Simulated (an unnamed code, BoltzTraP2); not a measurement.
# Band extrema and thermoelectric coefficients of NaTlF2 (invented, alpha-NaFeO2 type)

Wanted: the gap, valleys, effective masses and constant-relaxation-time transport of NaTlF2 (invented, alpha-NaFeO2 type).

Calculated with the unnamed code; DFT PBE, scalar-relativistic, plane waves, PAW.

## 1. Starting point

The structure is trigonal, space group R-3m (No. 166). The conventional cell has a = 3.663 Å, b = 3.663 Å, c = 17.944 Å, α = 90.00°, β = 90.00°, γ = 120.00°. Nearest to Na lie 6 F at 2.59 Å. Tl has 6 F at 2.59 Å nearest. Nearest to F lie 3 Na at 2.59 Å and 3 Tl at 2.59 Å. Farther neighbours and most contacts between anions are not listed.

## 2. A first look on a coarse mesh

A coarse mesh with broad smearing shows cheaply whether there is a gap and how far the cell is from rest. The later settings follow from it.

The input, input.yaml:

```yaml
crystal:
  lattice:
    - [1.831407, 1.057363, 5.981349]
    - [-1.831407, 1.057363, 5.981349]
    - [0.0, -2.114726, 5.981349]
  atoms:
    - { symbol: Na, position: [1.0, 0.0, 0.0] }
    - { symbol: Tl, position: [0.5, 0.5, 0.5] }
    - { symbol: F, position: [0.25, 0.25, 0.25] }
    - { symbol: F, position: [0.75, 0.75, 0.75] }
kpoints:
  mp_grid: { grid: [6, 6, 6] }
hamiltonian:
  xc: pbe
scf:
  occupations: { method: gaussian, width: 0.1 }
output:
  forces: true
  stress: true
  eigenvalues: true
```

The run is started by

```
$ dft run input.yaml --threads 2 --pin off --max-ram 5120MiB --backend cpu --events-out ev --progress --plain --runs-dir out
```

Numbers of over 12 decimals in the logs are rounded to 6 here.

The log of the run:

```text
basis.fft_grid_basis auto: the FFT boxes are laid along the combinations [[1, 0, -1], [0, 1, -1], [0, 0, 1]] of the cell's own vectors, 3.663, 3.663 and 6.344 Å long. The dense box has 25×25×45 points. Along the cell's own vectors, as sized, it would have 45×45×45, 3.24 times as many. Of the 12 symmetry operations that the crystal satisfies within crystal.symmetry.tolerance (time reversal apart; of a slab, those that [...]
Engine: dft, aarch64-unknown-linux-gnu
Pseudopotentials: kind: paw
Pseudopotential: Na, paw, valence charge 9, recommended cutoff 420 eV (normal), Na.paw
Pseudopotential: Tl, paw, valence charge 13, recommended cutoff 420 eV (normal), Tl.paw
Pseudopotential: F, paw, valence charge 7, recommended cutoff 420 eV (normal), F.paw
Functional definition: PBE
  parameter kappa = 0.804
  parameter beta = 0.066725
  exchange = pbe_x(kappa = kappa, mu = beta*pi^2/3)
  correlation = pbe_c(beta = beta)
Crystal: 4 atoms, lattice volume = 69.496 Å³
Basis set: ecut = 420 eV, 1345 PW (Γ), FFT grids on a1−a3, a2−a3, a3, exchange–correlation on 50×50×90 points (8 copies of the dense FFT grid, shifted against one another)
Bands: 22, of which v1, the nominal top of the filled ones, is band 18 counted from 1 (17 counted from 0)
Symmetry: 12 space group operations
Space group: R-3m (ITA 166), of the structure as read, at distance tolerance 4.1e-5 Å
k-points: 32 of 216
Non-local potential: Na, projectors of the file, l = 0: 3, l = 1: 2, l = 2: 1
Non-local potential: Tl, projectors of the file, l = 0: 2, l = 1: 2, l = 2: 2, l = 3: 1
Non-local potential: F, projectors of the file, l = 0: 2, l = 1: 2, l = 2: 1
PAW form: soft (Blöchl's): semilocal exchange-correlation on the pseudo side does not see the compensation charge
PAW one-centre angular grid: Na, 110 points (default); XC on 64 Gauss nodes
PAW one-centre angular grid: Tl, 590 points (default); XC on 64 Gauss nodes
PAW one-centre angular grid: F, 110 points (default); XC on 64 Gauss nodes
Initial density: superposition of atomic densities (neutral atoms: chi_scale 0, normalization atom), corrected by the library's trained network
Initial wavefunctions: pseudopotential atomic-orbital guess
Functional: x = pbe(κ = 0.804, μ = 0.219515), c = pbe(β = 0.066725)
SCF iter   1: F=—  HF=-14549.938044 eV  |F-HF|=—  |Δ(HF+E_count)|=         —  Δρ=1.51e-3  dr2=1.33e-3  ethr=1.77e-3  ⟨swp⟩=5.9  Hψ=3219  notcnv=0
preconditioner: auto → Resta (q_TF=auto, 2.445 Å⁻¹)  ε∞=3.3  [insulator: Δε(μ)=2.061 eV  Ē_g=17.029 eV  σ=0.100 eV  W_gap=1.00  n_scr=22 (ndim 8)  ℏωp=26.0 eV  f_vac=0.115  D(μ)=0.00/eV (n_scr^D=0)  ε∞_Penn≈3.3]
SCF iter   2: F=—  HF=-14549.936602 eV  |F-HF|=—  |Δ(HF+E_count)|=   1.44e-3  Δρ=6.59e-4  dr2=1.17e-4  ethr=3.69e-6  ⟨swp⟩=2.0  Hψ=1524  notcnv=0
SCF iter   3: F=—  HF=-14549.936697 eV  |F-HF|=—  |Δ(HF+E_count)|=   9.57e-5  Δρ=2.83e-4  dr2=3.90e-5  ethr=3.26e-7  ⟨swp⟩=2.0  Hψ=920  notcnv=0
SCF iter   4: F=—  HF=-14549.936802 eV  |F-HF|=—  |Δ(HF+E_count)|=   1.04e-4  Δρ=1.00e-4  dr2=4.59e-6  ethr=1.08e-7  ⟨swp⟩=2.0  Hψ=943  notcnv=0
SCF iter   5: F=—  HF=-14549.936809 eV  |F-HF|=—  |Δ(HF+E_count)|=   7.84e-6  Δρ=2.06e-5  dr2=3.58e-7  ethr=1.27e-8  ⟨swp⟩=2.0  Hψ=1215  notcnv=0
SCF iter   6: F=-14549.936810 eV  HF=-14549.936810 eV  |F-HF|=3.25e-8  |Δ(HF+E_count)|=   9.08e-7  Δρ=4.77e-6  dr2=2.17e-8  ethr=2.78e-10  ⟨swp⟩=5.4  Hψ=2929  notcnv=0
SCF 1 converged in 6 iterations: F = -14549.936810 eV  dr2 = 2.17e-8
  greatest PAW one-centre occupation: 0.999 electrons in one spin orbital (limit 2), on the Na atom at site 0 (counted from 0), in its partial waves of l = 0
SCF converged after 6 iterations
Free energy (F): -14549.936810 eV
Harris-Foulkes:  -14549.936810 eV  (|F-HF|=3.25e-8)
Internal energy: -14549.936810 eV  (E = F + TS)
E sigma→0 (E₀):  -14549.936810 eV
Fermi energy:    6.176501 eV
--- Per-component energies (eV) ---
  E_band       = -281.083136
  E_kinetic    = 868.370448
  E_local      = -3286.800018  (includes V_loc(G=0)·N_el)
  E_nonlocal   = 580.000538
  E_hartree    = 1199.011736
  E_xc         = -432.209486
  E_vxc        = -400.080681  (∫ρ·V_xc dr)
  E_paw        = -10825.678293  (= ΣΔE_a)
  E_vpaw       = -440.595898  (= ΣTr[D̂ρ^β])
  E_aug_tail   = 0.004268  (compensation charges beyond the density's cutoff)
  E_ewald      = -2652.636003
  E_smearing   = -0.000000  (= −TS)
  E_closure    = 0.000000  (closes the sum)
  Σ components = -14549.936810   (vs F -14549.936810, Δ=0.00e0)
--- Forces (eV/Å), atoms counted from 1 ---
  atom   1  Na     0.00000000    -0.00000000     0.00000000
  atom   2  Tl    -0.00000000     0.00000000     0.00000000
  atom   3  F      0.00000000     0.00000000     1.54083993
  atom   4  F     -0.00000000    -0.00000000    -1.54083993
  max |Σ_I F_I| component: 2.22e-16 eV/Å
--- Stress (GPa, compression-positive) ---
        5.095662      -0.000000       0.000000
       -0.000000       5.095662       0.000000
        0.000000       0.000000       4.647575
  P = ⅓ Tr σ = 4.9463 GPa (49.463 kbar)
--- Band table (eV; the first three rows and the last of 32) ---
  k-point 0: bands = [... 14 lower, 2.0043, 2.2186, 2.2186, 2.9211, 8.6058, 10.3583, 14.8334, 14.8334]
  k-point 1: bands = [... 14 lower, 1.9441, 2.1189, 2.1898, 3.6015, 9.1690, 10.5448, 12.7402, 14.4871]
  k-point 2: bands = [... 14 lower, 1.7876, 2.0363, 2.1628, 4.4863, 9.6266, 10.4315, 11.8783, 13.8234]
  k-point 31: bands = [... 14 lower, 1.9393, 2.2818, 2.2818, 3.7653, 7.2035, 13.1894, 14.6860, 14.8873]
```

The job ended after 1 s (2 threads of Arm Neoverse V2, shared host; peak memory 0.34 GiB).

Reading the cycles: dr2 is the Hartree energy of the density residual (eV), the measure of convergence; HF is the Harris–Foulkes estimate of the energy, which meets the free energy F at convergence.

Numbers from this step:

- free energy: -14549.9368 eV
- pressure: 4.946 GPa
- energy per atom: -3637.4842 eV
- volume per atom: 17.37 Å³
- VBM k: 0, 0.3333, -0.3333
- CBM k: -0.5, -0.5, -0.5
- gap on the ground-state mesh: 2.066 eV
- direct gap on the ground-state mesh: 3.438 eV

Force by atom:

| atom | x (eV/Å) | y (eV/Å) | z (eV/Å) | size |
| --- | --- | --- | --- | --- |
| Na1 | 0.00 | 0.00 | 0.00 | 0.00 |
| Tl2 | 0.00 | 0.00 | 0.00 | 0.00 |
| F3 | 0.00 | 0.00 | 1.54 | 1.54 |
| F4 | 0.00 | 0.00 | -1.54 | 1.54 |

The cell starts compressed (4.9 GPa), and the mesh shows a gap of 2.07 eV.

## 3. Rough relaxation

The start is far from rest, so a rough relaxation on the coarse mesh comes first.

input.yaml, as its differences from that of step 2:

```diff
@@ -20 +20,6 @@
   eigenvalues: true
+relax:
+  adjacent_minimum: "off"
+  f_tol: 0.05
+  max_steps: 80
+  cell: { stress_tol: 0.5 }
```

The log of the run:

```text
[...]
Crystal: 4 atoms, lattice volume = 69.496 Å³
Basis set: ecut = 420 eV, 1345 PW (Γ), FFT grids on a1−a3, a2−a3, a3, exchange–correlation on 50×50×90 points (8 copies of the dense FFT grid, shifted against one another)
Bands: 22, of which v1, the nominal top of the filled ones, is band 18 counted from 1 (17 counted from 0)
Symmetry: 12 space group operations
[...]
k-points: 32 of 216
[...]
SCF iter   1: F=—  HF=-14549.938044 eV  |F-HF|=—  |Δ(HF+E_count)|=         —  Δρ=1.51e-3  dr2=1.33e-3  ethr=1.77e-3  ⟨swp⟩=5.9  Hψ=3219  notcnv=0
[...]
SCF iter   6: F=-14549.936810 eV  HF=-14549.936810 eV  |F-HF|=3.25e-8  |Δ(HF+E_count)|=   9.09e-7  Δρ=4.76e-6  dr2=2.17e-8  ethr=2.78e-10  ⟨swp⟩=5.4  Hψ=2929  notcnv=0
SCF 1 converged in 6 iterations: F = -14549.936810 eV  dr2 = 2.17e-8
[...]
relax step   1: F+E_penalty+E_count = -14549.93681043 eV  Δ(F+E_penalty+E_count) = +0.000e0 eV  max|allowed force component| = 1.541e0 eV/Å  Δτ_max = 0.0000 Å  P = +4.946 GPa  Ω = 69.496 Å³  (6 SCF iters, dr2 threshold 1.00e-7 eV, accepted)
Crystal: 4 atoms, lattice volume = 72.984 Å³
Basis set: ecut = 420 eV, 1443 PW (Γ), FFT grids on a1−a3, a2−a3, a3, exchange–correlation on 50×50×90 points (8 copies of the dense FFT grid, shifted against one another)
[...]
iter 1 solved again at ethr=8.90e-4 eV; its pass at ethr=3.10e-3 eV (dr2=3.20e-1 eV) is discarded
[...]
SCF iter   7: F=-14550.340508 eV  HF=-14550.340508 eV  |F-HF|=3.78e-8  |Δ(HF+E_count)|=   1.76e-7  Δρ=9.74e-6  dr2=5.49e-8  ethr=1.11e-9  ⟨swp⟩=5.2  Hψ=3081  notcnv=0
SCF 2 converged in 7 iterations: F = -14550.340508 eV  dr2 = 5.49e-8
relax step   2: F+E_penalty+E_count = -14550.34050770 eV  Δ(F+E_penalty+E_count) = -4.037e-1 eV  max|allowed force component| = 3.868e-1 eV/Å  Δτ_max = 0.1950 Å  P = -0.619 GPa  Ω = 72.984 Å³  energy of the carried Pulay correction = -7.718e-3 eV  (7 SCF iters, dr2 threshold 4.00e-7 eV, accepted)
Crystal: 4 atoms, lattice volume = 70.420 Å³
Basis set: ecut = 420 eV, 1371 PW (Γ), FFT grids on a1−a3, a2−a3, a3, exchange–correlation on 50×50×90 points (8 copies of the dense FFT grid, shifted against one another)
[...]
SCF iter   7: F=-14550.402194 eV  HF=-14550.402194 eV  |F-HF|=1.89e-8  |Δ(HF+E_count)|=   5.96e-7  Δρ=4.69e-6  dr2=1.69e-8  ethr=1.11e-9  ⟨swp⟩=5.0  Hψ=2771  notcnv=0
SCF 3 converged in 7 iterations: F = -14550.402194 eV  dr2 = 1.69e-8
relax step   3: F+E_penalty+E_count = -14550.40219425 eV  Δ(F+E_penalty+E_count) = -6.169e-2 eV  max|allowed force component| = 8.119e-2 eV/Å  Δτ_max = 0.1082 Å  P = -0.335 GPa  Ω = 70.420 Å³  energy of the carried Pulay correction = -2.082e-3 eV  (7 SCF iters, dr2 threshold 4.00e-7 eV, accepted)
[...]
relax step   4: F+E_penalty+E_count = -14550.40465882 eV  Δ(F+E_penalty+E_count) = -2.465e-3 eV  max|allowed force component| = 2.144e-2 eV/Å  Δτ_max = 0.0108 Å  P = -0.123 GPa  Ω = 70.167 Å³  energy of the carried Pulay correction = -1.515e-3 eV  (5 SCF iters, dr2 threshold 4.00e-7 eV, accepted)
[...]
SCF iter   4: F=-14550.407707 eV  HF=-14550.407707 eV  |F-HF|=9.47e-9  |Δ(HF+E_count)|=   1.47e-5  Δρ=3.57e-6  dr2=3.89e-9  ethr=1.11e-11  ⟨swp⟩=3.3  Hψ=3295  notcnv=0
SCF 5 converged in 4 iterations: F = -14550.407707 eV  dr2 = 3.89e-9
relax step   5: F+E_penalty+E_count = -14550.40770677 eV  Δ(F+E_penalty+E_count) = -3.048e-3 eV  max|allowed force component| = 2.145e-2 eV/Å  Δτ_max = 0.0000 Å  P = -0.045 GPa  Ω = 70.167 Å³  stress off target by 3.46e-1 GPa  SCF on the basis re-selected at this cell (its energy is not comparable with the rows above)  (4 SCF iters)
basis re-selected at this cell: Δ(F+E_penalty+E_count) = -3.048e-3 eV, ΔP = +0.078 GPa vs the last step (what re-selecting the basis moved, of the pressure what is left beyond the Pulay correction that the steps carried, after the strain that the cell walked since its last selection, with what the two solves' SCF thresholds leave and, on support functions, any second-order correction that the steps lacked; it is no m [...]
SCF converged after 4 iterations
Free energy (F): -14550.407707 eV
[...]
Internal energy: -14550.407707 eV  (E = F + TS)
E sigma→0 (E₀):  -14550.407707 eV
Fermi energy:    5.189236 eV
[...]
--- Forces (eV/Å), atoms counted from 1 ---
  atom   1  Na     0.00000000    -0.00000000    -0.00000000
  atom   2  Tl    -0.00000000     0.00000000     0.00000000
  atom   3  F     -0.00000000     0.00000000    -0.02145486
  atom   4  F      0.00000000    -0.00000000     0.02145486
  max |Σ_I F_I| component: 3.47e-18 eV/Å
--- Stress (GPa, compression-positive) ---
       -0.239874      -0.000000      -0.000000
       -0.000000      -0.239874       0.000000
       -0.000000       0.000000       0.346237
  P = ⅓ Tr σ = -0.0445 GPa (-0.445 kbar)
--- Band table (eV; the first three rows and the last of 32) ---
  k-point 0: bands = [... 14 lower, 2.1668, 2.2359, 2.2359, 2.4551, 8.3460, 11.1540, 14.2909, 14.2909]
  k-point 1: bands = [... 14 lower, 2.1300, 2.1969, 2.2342, 2.9965, 8.8262, 11.2550, 11.9505, 13.5797]
  k-point 2: bands = [... 14 lower, 2.0608, 2.1114, 2.1122, 3.4547, 8.2647, 10.0290, 12.4827, 12.7877]
  k-point 31: bands = [... 14 lower, 2.0749, 2.3280, 2.3280, 3.3631, 7.2323, 14.1231, 14.1379, 14.3277]
--- Relaxed structure (4 steps of the walk, 4 accepted, 1 SCFs on fresh bases) ---
  F+E_penalty+E_count = -14550.40770677 eV   max|allowed force component| = 2.145e-2 eV/Å   (the final SCF, on the basis selected at the relaxed cell)
  cell:  # Å, volume = 70.1672 Å³
    - [1.812552, 1.046477, 6.165415]
    - [-1.812552, 1.046477, 6.165415]
    - [0, -2.092955, 6.165415]
  atoms:
    - { symbol: Na, position: [1.000000, -5.551115123125783e-17, 5.551115123125783e-17] }
    - { symbol: Tl, position: [0.500000, 0.500000, 0.500000] }
    - { symbol: F, position: [0.266293, 0.266293, 0.266293] }
    - { symbol: F, position: [0.733707, 0.733707, 0.733707] }
```

Run time: 6 s. Hardware: 2 threads; peak memory 0.36 GiB.

The steps of the relaxation:

| step | energy less that of the first step (eV) | largest force component (eV/Å) | pressure (GPa) | volume (Å³) |
| --- | --- | --- | --- | --- |
| 1 | 0.0000 | 1.5408 | 4.95 | 69.50 |
| 2 | -0.4037 | 0.3868 | -0.62 | 72.98 |
| 3 | -0.4654 | 0.0812 | -0.34 | 70.42 |
| 4 | -0.4678 | 0.0214 | -0.12 | 70.17 |
| 5* | -0.4709 | 0.0215 | -0.04 | 70.17 |

Relaxation steps marked * repeat the geometry before them on a plane-wave basis chosen anew for their cell, so energy and pressure can jump there.

Forces are held to the 12 operations that the run works with; a distortion that breaks them can't arise in this run.

| conventional cell, symmetrised | before | after | change |
| --- | --- | --- | --- |
| a (Å) | 3.663 | 3.625 | -1.0 % |
| b (Å) | 3.663 | 3.625 | -1.0 % |
| c (Å) | 17.944 | 18.496 | +3.1 % |
| volume (Å³/atom) | 17.37 | 17.54 | +1.0 % |

The atoms that moved most (Å, as changes of fractional coordinates times the final cell):

| atom | dx | dy | dz | length |
| --- | --- | --- | --- | --- |
| F4 | 0.000 | 0.000 | -0.301 | 0.301 |
| F3 | 0.000 | 0.000 | 0.301 | 0.301 |

Final coordinates:

```cif
data_structure
_symmetry_space_group_name_H-M 'P 1'
_symmetry_Int_Tables_number 1
_cell_length_a 6.5110
_cell_length_b 6.5110
_cell_length_c 6.5110
_cell_angle_alpha 32.328
_cell_angle_beta 32.328
_cell_angle_gamma 32.328
_cell_volume 70.17
loop_
_atom_site_label
_atom_site_type_symbol
_atom_site_fract_x
_atom_site_fract_y
_atom_site_fract_z
_atom_site_occupancy
Na1 Na 0.00000 0.00000 0.00000 1
Tl2 Tl 0.50000 0.50000 0.50000 1
F3 F 0.26629 0.26629 0.26629 1
F4 F 0.73371 0.73371 0.73371 1
```

This step gave:

- free energy: -14550.4077 eV
- pressure: -0.04450 GPa
- energy per atom: -3637.6019 eV
- volume per atom: 17.54 Å³
- VBM k: 0.1667, -0.5, -0.1667
- CBM k: 0, -0.5, -0.5
- gap on the ground-state mesh: 2.900 eV
- direct gap on the ground-state mesh: 3.161 eV

The relaxation ends with a largest force component of 0.021 eV/Å and a pressure of -0.04 GPa.

(Continued in part 2 of 4.)

[Launcher and loader lines and one remark on files are left out of these logs.]

[Logs are printed without paths, hosts, clocks, repeated set-up lines and the standing remarks that a program may print on its own settings, such as how far it seeks lower states.]

[Hosts, paths, dates, database ids (printed as entryN), source tags and the programs' standing remarks are cut or masked in the printed files.]
